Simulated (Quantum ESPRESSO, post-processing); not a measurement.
# 1T-PtSe2, 1 layer, stepped through biaxial strain, part 2 of 2

What law, if any, do the results for 1T-PtSe2, 1 layer follow against biaxial strain?

Quantum ESPRESSO 7.5; plane-wave DFT, PBE, GBRV ultrasoft pseudopotentials.

So far. Step 12 (Relaxing the ions, 3 %): The relaxation lowers the energy by 12 meV an atom.

## 14. Self-consistent run, 3 %

Level of this step: plane-wave DFT, PBE, PseudoDojo fully relativistic norm-conserving pseudopotentials (Quantum ESPRESSO 7.5).

Contents of m7.soc.in:

```
&control
  prefix = 'm7.soc'
  outdir = './out'
  pseudo_dir = './pseudo'
  calculation = 'scf'
  tprnfor = .true.
/
&system
  ibrav = 0
  nat = 3
  ntyp = 2
  ecutwfc = 78
  ecutrho = 312
  occupations = 'smearing'
  smearing = 'fd'
  degauss = 0.002
  noncolin = .true.
  lspinorb = .true.
  nbnd = 56
/
&electrons
  conv_thr = 1e-07
  mixing_beta = 0.4
  electron_maxstep = 120
  mixing_mode = 'plain'
/
ATOMIC_SPECIES
  Se  78.9710  Se.dojo-fr-pbe-0.4-standard.upf
  Pt  195.0840  Pt.dojo-fr-pbe-0.4-standard.upf
CELL_PARAMETERS angstrom
  3.85791161162000 0.00000000000000 0.00000000000000
  -1.92895580581000 3.34104946123000 0.00000000000000
  0.00000000000000 0.00000000000000 17.26771779500000
ATOMIC_POSITIONS crystal
  Se  0.666666666700 0.333333333300 0.427760382300
  Pt  0.000000000000 0.000000000000 0.500000000000
  Se  0.333333333300 0.666666666700 0.572239617700
K_POINTS automatic
  6 6 1 0 0 0
```

Launch:

```sh
OMP_NUM_THREADS=1 mpirun -n 4 pw.x -nk 2 -in m7.soc.in > m7.soc.out
```

The job ended after 96 s (4 MPI ranks of Arm Neoverse V1, shared host; peak memory 1.1 GiB).

This step gave:

| Quantity | Value |
| --- | --- |
| free energy | -10157.5569 eV |
| Fermi energy | 0.0871 eV |
| valence top, on the run's zero | -0.6193 eV |
| conduction bottom, on the run's zero | 0.8612 eV |
| gap by band count | 1.481 eV |

## 15. Relaxing the ions, 4 %

Level of this step: plane-wave DFT, PBE, GBRV ultrasoft pseudopotentials (Quantum ESPRESSO 7.5).

Contents of m8.relax.in:

```
&control
  prefix = 'm8.relax'
  outdir = './out'
  pseudo_dir = './pseudo'
  nstep = 40
  forc_conv_thr = 0.0003
  calculation = 'relax'
  tstress = .true.
/
&system
  ibrav = 0
  nat = 3
  ntyp = 2
  ecutwfc = 50
  ecutrho = 250
  occupations = 'smearing'
  smearing = 'fd'
  degauss = 0.002
/
&electrons
  conv_thr = 1e-09
  mixing_beta = 0.4
  electron_maxstep = 120
  mixing_mode = 'plain'
/
&ions
/
ATOMIC_SPECIES
  Se  78.9710  se_pbe_v1.uspp.F.UPF
  Pt  195.0840  pt_pbe_v1.4.uspp.F.UPF
CELL_PARAMETERS angstrom
  3.89536706416000 0.00000000000000 0.00000000000000
  -1.94768353208000 3.37348683464000 0.00000000000000
  0.00000000000000 0.00000000000000 17.26771779500000
ATOMIC_POSITIONS crystal
  Se  0.666666666700 0.333333333300 0.424236160700
  Pt  0.000000000000 0.000000000000 0.500000000000
  Se  0.333333333300 0.666666666700 0.575763839300
K_POINTS automatic
  12 12 1 0 0 0
```

Launch:

```sh
OMP_NUM_THREADS=1 mpirun -n 4 pw.x -nk 4 -in m8.relax.in > m8.relax.out
```

The job ended after 2 min (4 MPI ranks; peak memory 0.73 GiB).

Relaxation path:

```tsv
step	energy less that of the first step (eV)	largest force (eV/Å)
1	0.0000	0.7672
2	-0.0220	0.6242
3	-0.0409	0.4627
4	-0.0585	0.2127
5	-0.0631	0.0068
6	-0.0631	0.0001
```

The atoms that moved most (Å):

```tsv
atom	dx	dy	dz	length
Se1	0.000	0.000	0.081	0.081
Se3	0.000	0.000	-0.081	0.081
```

The relaxed structure:

```cif
data_structure
_symmetry_space_group_name_H-M 'P 1'
_symmetry_Int_Tables_number 1
_cell_length_a 3.8954
_cell_length_b 3.8954
_cell_length_c 17.2677
_cell_angle_alpha 90.000
_cell_angle_beta 90.000
_cell_angle_gamma 120.000
_cell_volume 226.91
loop_
_atom_site_label
_atom_site_type_symbol
_atom_site_fract_x
_atom_site_fract_y
_atom_site_fract_z
_atom_site_occupancy
Se1 Se 0.66667 0.33333 0.42891 1
Pt2 Pt 0.00000 0.00000 0.50000 1
Se3 Se 0.33333 0.66667 0.57109 1
```

The relaxation lowers the energy by 21 meV an atom.

This step gave:

* free energy: -4054.2244 eV
* Fermi energy: -0.8234 eV

## 16. Self-consistent run, 4 %

Contents of m8.scf.in:

```
&control
  prefix = 'm8.scf'
  outdir = './out'
  pseudo_dir = './pseudo'
  calculation = 'scf'
  tprnfor = .true.
/
&system
  ibrav = 0
  nat = 3
  ntyp = 2
  ecutwfc = 40
  ecutrho = 200
  occupations = 'smearing'
  smearing = 'fd'
  degauss = 0.002
  nbnd = 18
/
&electrons
  conv_thr = 1e-09
  mixing_beta = 0.4
  electron_maxstep = 120
  mixing_mode = 'plain'
/
ATOMIC_SPECIES
  Se  78.9710  se_pbe_v1.uspp.F.UPF
  Pt  195.0840  pt_pbe_v1.4.uspp.F.UPF
CELL_PARAMETERS angstrom
  3.89536706416000 0.00000000000000 0.00000000000000
  -1.94768353208000 3.37348683464000 0.00000000000000
  0.00000000000000 0.00000000000000 17.26771779500000
ATOMIC_POSITIONS crystal
  Se  0.666666666700 0.333333333300 0.428908653500
  Pt  0.000000000000 0.000000000000 0.500000000000
  Se  0.333333333300 0.666666666700 0.571091346500
K_POINTS automatic
  12 12 1 0 0 0
```

Launch:

```sh
OMP_NUM_THREADS=1 mpirun -n 4 pw.x -nk 4 -in m8.scf.in > m8.scf.out
```

Wall time 19 s (4 MPI ranks); peak memory 0.57 GiB.

Read from the output:

| Item | Value |
| --- | --- |
| free energy | -4054.2035 eV |
| Fermi energy | -0.8285 eV |
| valence top, on the run's zero | -1.386 eV |
| conduction bottom, on the run's zero | -0.2946 eV |
| gap by band count | 1.092 eV |

## 17. Self-consistent run, 4 %

Level of this step: plane-wave DFT, PBE, PseudoDojo fully relativistic norm-conserving pseudopotentials (Quantum ESPRESSO 7.5).

m8.soc.in is the input of step 16 with these lines changed:

```diff
@@ -1,3 +1,3 @@
 &control
-  prefix = 'm8.scf'
+  prefix = 'm8.soc'
   outdir = './out'
@@ -11,4 +11,4 @@
   ntyp = 2
-  ecutwfc = 40
-  ecutrho = 200
+  ecutwfc = 78
+  ecutrho = 312
   occupations = 'smearing'
@@ -16,6 +16,8 @@
   degauss = 0.002
-  nbnd = 18
+  noncolin = .true.
+  lspinorb = .true.
+  nbnd = 56
 /
 &electrons
-  conv_thr = 1e-09
+  conv_thr = 1e-07
   mixing_beta = 0.4
@@ -25,4 +27,4 @@
 ATOMIC_SPECIES
-  Se  78.9710  se_pbe_v1.uspp.F.UPF
-  Pt  195.0840  pt_pbe_v1.4.uspp.F.UPF
+  Se  78.9710  Se.dojo-fr-pbe-0.4-standard.upf
+  Pt  195.0840  Pt.dojo-fr-pbe-0.4-standard.upf
 CELL_PARAMETERS angstrom
@@ -36,2 +38,2 @@
 K_POINTS automatic
-  12 12 1 0 0 0
+  6 6 1 0 0 0
```

Launch:

```sh
OMP_NUM_THREADS=1 mpirun -n 4 pw.x -nk 2 -in m8.soc.in > m8.soc.out
```

Run time: 92 s. Hardware: 4 MPI ranks; peak memory 1.2 GiB; 6.2 min of CPU time.

This step gave:

| Quantity | Value |
| --- | --- |
| free energy | -10157.5140 eV |
| Fermi energy | -0.0414 eV |
| valence top, on the run's zero | -0.6907 eV |
| conduction bottom, on the run's zero | 0.7322 eV |
| gap by band count | 1.423 eV |

## 18. The series side by side

The series in one table, energies over the lowest:

```tsv
biaxial strain	energy (eV)	gap along the path (eV)	upper vacuum level over the valence top of the mesh (eV)	lower vacuum level over that top (eV)	gap with spin-orbit coupling (eV)
-4 %	0.1169	1.126	5.359	5.359	0.9413
-3 %	0.0656	1.249	5.461	5.461	1.064
-2 %	0.0291	1.316	5.556	5.556	1.148
-1 %	0.0074	1.362	5.645	5.645	1.192
0 %	0.0000	1.398	5.729	5.729	1.225
1 %	0.0065	1.329	5.733	5.733	1.251
2 %	0.0264	1.244	5.704	5.704	1.22
3 %	0.0591	1.157	5.667	5.667	1.142
4 %	0.1041	1.068	5.633	5.633	1.063
```

## 19. The arithmetic

A parabola through the energies within ±2 % has E = 69.39 eV × ε² -0.064 eV × ε; for the curvature, over A = 12.150 Å² this is 69.39 × 1/12.150 × 16.02 = 92 N/m.

## 20. Outcome

- C11 + C12: 92 N/m
- gap along the path, at -4 % and at 4 %: 1.13, 1.07 eV
- upper vacuum level over the valence top of the mesh, at -4 % and at 4 %: 5.36, 5.63 eV
- lower vacuum level over that top, at -4 % and at 4 %: 5.36, 5.63 eV
- gap with spin-orbit coupling, at -4 % and at 4 %: 0.94, 1.06 eV

In words: The series holds 9 members; C11 + C12: 92 N/m (PBE, GBRV ultrasoft). The energy is lowest near zero strain. From -4 % to 4 % the gap along the path goes from 1.13 to 1.07 eV by way of 1.40 at 0 %. From -4 % to 4 % the upper vacuum level over the valence top of the mesh goes from 5.36 to 5.63 eV by way of 5.73 at 1 %. From -4 % to 4 % the lower vacuum level over that top goes from 5.36 to 5.63 eV by way of 5.73 at 1 %. From -4 % to 4 % the gap with spin-orbit coupling goes from 0.94 to 1.06 eV by way of 1.25 at 1 %. Semilocal gaps are too small; the 1×1 cell can't ripple over many cells under compression as a free sheet would.

[Logs are printed without paths, hosts, clocks, repeated set-up lines and the standing remarks that a program may print on its own settings, such as how far it seeks lower states.]

[Hosts, paths, dates, database ids (printed as entryN), source tags and the programs' standing remarks are cut or masked in the printed files.]

[Maps of the electrostatic potential energy from the unnamed code leave out the sawtooth potential of an applied field or a dipole correction, so their vacuum need not be flat; planar profiles and work functions include it.]
